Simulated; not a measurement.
# Fe (Im-3m) as a conductor: channels at the Fermi level, part 3 of 5

Wanted: the ballistic conductance of Fe (Im-3m) along low-index directions, as a figure of merit for narrow wires.

unnamed code; plane-wave DFT, PBE, PAW files, collinear spin; ballistic transport by layer matching (Landauer), zero bias.

So far, lead conductance per cell (G₀): step 3 (current along the normal of (100)) 1.44.

**4. Current along the normal of (110)**

The cell is set up so that its first two vectors span the (110) plane. A perfect crystal passes every channel, so the count of right-moving states at the Fermi level is the result.

This run holds the same structure in another cell (a 2.866 → 2.482 Å, b 2.866 → 2.482 Å, c 2.866 → 4.054 Å, γ 90.0 → 109.5°).

Input file input.yaml:

```yaml
crystal:
  lattice:
    - [2.4824618199, 0.0, 0.0]
    - [-0.8274872733, 2.3404874492, 0.0]
    - [0.0, 0.0, 4.0538431765]
  atoms:
    - { symbol: Fe, position: [0.0, 0.0, 0.0], spin: 3.0 }
    - { symbol: Fe, position: [0.5, 0.5, 0.5], spin: 3.0 }
magnetization:
  spin_polarized: true
hamiltonian:
  xc: pbe
scf:
  occupations: { method: fermi_dirac, width: 0.1 }
kpoints:
  mp_grid: { grid: [17, 17, 10] }
output:
  transmission:
    leads: [[0, 0]]
    kmesh: [36, 36]
    e_range: [-0.27, 0.27]
    de: 0.036
```

Command:

```bash
> dft run input.yaml --threads 4 --pin off --max-ram 15360MiB --backend cpu --events-out ev --progress --plain --runs-dir out
```

Numbers of over 12 decimals in the logs are rounded to 6 here.

The log of the run:

```text
[...]
Crystal: 2 atoms, lattice volume = 23.554 Å³
Basis set: ecut = 420 eV, 459 PW (Γ)
Bands: 23, of which v1, the nominal top of the filled ones, is band 16 counted from 1 (15 counted from 0)
Symmetry: 16 space group operations
[...]
k-points: 486 of 2890
[...]
Starting moments: Σ|m| = 6 μB on 2 of 2 sites
[...]
SCF iter   1: F=—  HF=-8961.094407 eV  |F-HF|=—  |Δ(HF+E_count)|=         —  Δρ=1.19e-1 (↑1.19e-1 ↓4.51e-2)  dr2=2.49e0  dr2_m=9.06e-1  M=4.313 μB ∫|m|=4.394 μB  β_m=0.30  ethr=3.10e-3  ⟨swp⟩=4.2  Hψ=80322  notcnv=0
[...]
SCF iter  10: F=-8960.984247 eV  HF=-8960.984247 eV  |F-HF|=8.73e-11  |Δ(HF+E_count)|=   1.44e-8  Δρ=1.06e-6 (↑1.06e-6 ↓4.29e-7)  dr2=5.04e-11  dr2_m=1.08e-10  M=4.450 μB ∫|m|=4.702 μB  ethr=6.74e-12  ⟨swp⟩=2.0  Hψ=67394  notcnv=0
SCF 1 converged in 10 iterations: F = -8960.984247 eV  dr2 = 5.04e-11
[...]
transmission: 414 of 4116 steps passed
transmission: 828 of 4116 steps passed
[...]
transmission: 4116 of 4116 steps passed
SCF converged after 10 iterations
Magnetization: 4.4497 μB (18.2248 up, 13.7752 down)
Absolute magnetization: 4.7024 μB (∫|ρ↑−ρ↓|, with the PAW one-centre terms)
[...]
Per-site moments (μB) at R_I (Å): [(2.277918, 1.024016), (2.277918, 1.024016)]
Free energy (F): -8960.984247 eV
[...]
Internal energy: -8960.919347 eV  (E = F + TS)
E sigma→0 (E₀):  -8960.951797 eV
Entropy (-TS):   -0.064900 eV (-32.450 meV/atom)
Fermi energy:    17.729029 eV
[...]
--- Band table (eV; the first three rows and the last of 972) ---
  k-point 0 ↑: bands = [... 12 lower, 15.4943, 15.4944, 16.6448, 16.6449, 16.7088, 16.8232, 18.0695, 18.1839, ... 3 higher]
  k-point 1 ↑: bands = [... 12 lower, 15.4926, 15.5474, 16.6173, 16.6469, 16.6806, 16.8164, 17.7950, 17.9931, ... 3 higher]
  k-point 2 ↑: bands = [... 12 lower, 15.4802, 15.7042, 16.5398, 16.5501, 16.6537, 16.7975, 17.0236, 17.7768, ... 3 higher]
  k-point 485 ↓: bands = [... 12 lower, 17.7462, 17.7462, 18.4854, 18.4854, 20.1586, 20.1586, 23.4156, 23.4156, ... 3 higher]
--- Transmission ---
  basis      : 51 plane waves across, 6 finite elements along
  points     : 343, standing for a mesh of 36 x 36
[...]
crystal 0  : Fe2, at the sites [0, 0], period 4.0538 Å: whole cells are its period
[...]
filled         : 13.0 meV over the level at which it is neutral
    channels       : 1.313272e0 up, 5.370370e-1 down
[...]
slowest decay  : 0.0045 /Å at (-0.4167, 0.2778)
```

It took 68 s on 4 threads of AMD EPYC 9R45, shared host; peak memory 0.72 GiB; 3.1 min of CPU time.

This step gave:

- free energy: -8960.9842 eV
- energy at zero smearing: -8960.9518 eV
- magnetization: 4.450 μB
- cell area: 5.810 Å²
- ballistic conductance of the lead: 1.25e15 S/m²
- estimated errors of the lead's conductance: 0, 2.6, 1 % (band edges, k-mesh, distance from neutral)
- lead conductance per cell: 0.9373 G₀

Per spin. Open channels, zone mean against energy, zero at the Fermi level:

```tsv
energy (eV)	lead up	lead down
-0.270	1.46	0.775
-0.234	1.5	0.715
-0.198	1.48	0.696
-0.162	1.44	0.659
-0.126	1.42	0.605
-0.090	1.40	0.574
-0.054	1.39	0.583
-0.018	1.30	0.557
0.018	1.31	0.537
0.054	1.27	0.534
0.090	1.18	0.537
0.126	1.03	0.546
0.162	0.990	0.525
0.198	0.897	0.515
0.234	0.796	0.534
0.270	0.743	0.526
```

Open channels over k1 and k2. At -0.0180 eV from the Fermi level (the log's summary may quote the solved energy on the other side of it), spin up.

Ten even steps from '_' (0.00) to '@' (2.78), each cell a mean:
```
####==%%----==##############################################======--**##
==**##@@======******************##::::::##**************************++--
--------%%##++++--..............++++++++++--______________________####--
--==**==--########**====----------------------....________________####==
**######..**############**------------------------::______________######
########__--++##############++------------------------..__________######
########__----**##############==--------------------------________######
########__------==##############**--------------------------______######
########__----------++++##########++----------------------------__######
######++**--------------==****######==------------------------==**++####
######__##--------------------++++####++------------------------##__####
######::##--------------------------++######++++----------------##::####
########..++--------------------------**########**====----------..######
########____..--------------------------##############++--------__######
########______::--------------------------**##############==----__######
########________..--------------------------**##############----__######
########____________..------------------------++##############++__######
--**####________________::::----------------------****##########--**##**
----####____________________..++----------------------==**######**--==--
----++##------------------------##======##----------------++--++##****++
**++%%==******####################******####################++----@@--##
##%%++--------++##########################################++------++####
```
Columns: k1 (b1) from -0.5 to 0.472; rows upwards: k2 (b2) from -0.5 to 0.472.

Open channels over k1 and k2. At -0.0180 eV from the Fermi level (the log's summary may quote the solved energy on the other side of it), spin down.

Ten even steps from '_' (0.00) to '@' (2.00), each cell a mean:
```
@@@@@@@@============____________**@@@@@@@@@@__________============%%@@@@
@@@@@@**++++++++++++______________::%%%%%%::________--++++++++++++++**@@
====================________________________________====================
++++++++++++++++++++@@______________________________++++++++++++++++++++
++++++++++++++++++++@@______________________________==++++++++++++++++++
::::::::::::########@@______________________________::::++++++++++++::::
____________..........__________________________________________________
________________________________________________________________________
==__________________________##++++######++++::______________________====
@@%%::______________________++**@@@@@@@@@@**++____________________%%@@@@
@@@@@@**____________________++@@@@@@@@@@@@@@++____________________@@@@@@
@@@@@@@@____________________++%%@@@@@@@@@@%%++______________________**@@
%%%%%%::____________________====**@@@@@@**==++________________________::
______________________________::::::::::::::==__________________________
________________________________________________________________________
______------------__--______________________________##********__________
++++++++++++++++++++::______________________________@@++++++++++++++++++
======================______________________________@@==================
++++++++++++++++++++++______________________________--++++++++++++++++++
####==================__________======________________==============####
@@@@@@**============__________%%@@@@@@%%::____________============@@@@@@
@@@@@@@@============__________@@@@@@@@@@@@**__________============@@@@@@
```
Columns: k1 (b1) from -0.5 to 0.472; rows upwards: k2 (b2) from -0.5 to 0.472.

Spin up, k parallel (0, 0); listed up to 1.5 Å⁻¹. The Im kz of the slowest decaying states by energy, zero at the Fermi level:

```tsv
energy (eV)	decay 1 (Å⁻¹)	decay 2 (Å⁻¹)	decay 3 (Å⁻¹)	decay 4 (Å⁻¹)
-0.270	0.624	0.834	0.983	1.03
-0.234	0.634	0.849	0.997	1.03
-0.198	0.643	0.864	1.01	1.04
-0.162	0.652	0.878	1.02	1.04
-0.126	0.661	0.892	1.03	1.05
-0.090	0.670	0.905	1.04	1.06
-0.054	0.678	0.918	1.05	1.06
-0.018	0.686	0.931	1.06	1.07
0.018	0.694	0.943	1.07	1.07
0.054	0.701	0.955	1.08	1.08
0.090	0.709	0.966	1.08	1.09
0.126	0.716	0.977	1.09	1.10
0.162	0.723	0.988	1.09	1.11
0.198	0.730	0.999	1.10	1.11
0.234	0.737	1.01	1.10	1.12
0.270	0.744	1.02	1.11	1.13
```

Spin down, k parallel (0, 0); listed up to 1.5 Å⁻¹. Im kz of the slowest decaying states against energy, zero at the Fermi level:

```tsv
energy (eV)	decay 1 (Å⁻¹)	decay 2 (Å⁻¹)	decay 3 (Å⁻¹)
-0.270	0.103	0.330	1.43
-0.234	0.189	0.394	1.43
-0.198	0.246	0.430	1.42
-0.162	0.291	0.456	1.41
-0.126	0.329	0.475	1.41
-0.090	0.363	0.491	1.40
-0.054	0.393	0.504	1.40
-0.018	0.420	0.514	1.39
0.018	0.445	0.523	1.38
0.054	0.468	0.531	1.38
0.090	0.490	0.537	1.37
0.126	0.511	0.542	1.36
0.162	0.530	0.546	1.36
0.198	0.549	0.549	1.35
0.234	0.552	0.566	1.34
0.270	0.554	0.583	1.33
```

The ballistic conductance of the lead is 1.2e15 S/m², 8.0 % under the 1.4e15 S/m² of the last finished run.

[end of part 3 of 5]

[Logs are printed without paths, hosts, clocks, repeated set-up lines and the standing remarks that a program may print on its own settings, such as how far it seeks lower states.]

[Hosts, paths, dates, database ids (printed as entryN), source tags and the programs' standing remarks are cut or masked in the printed files.]
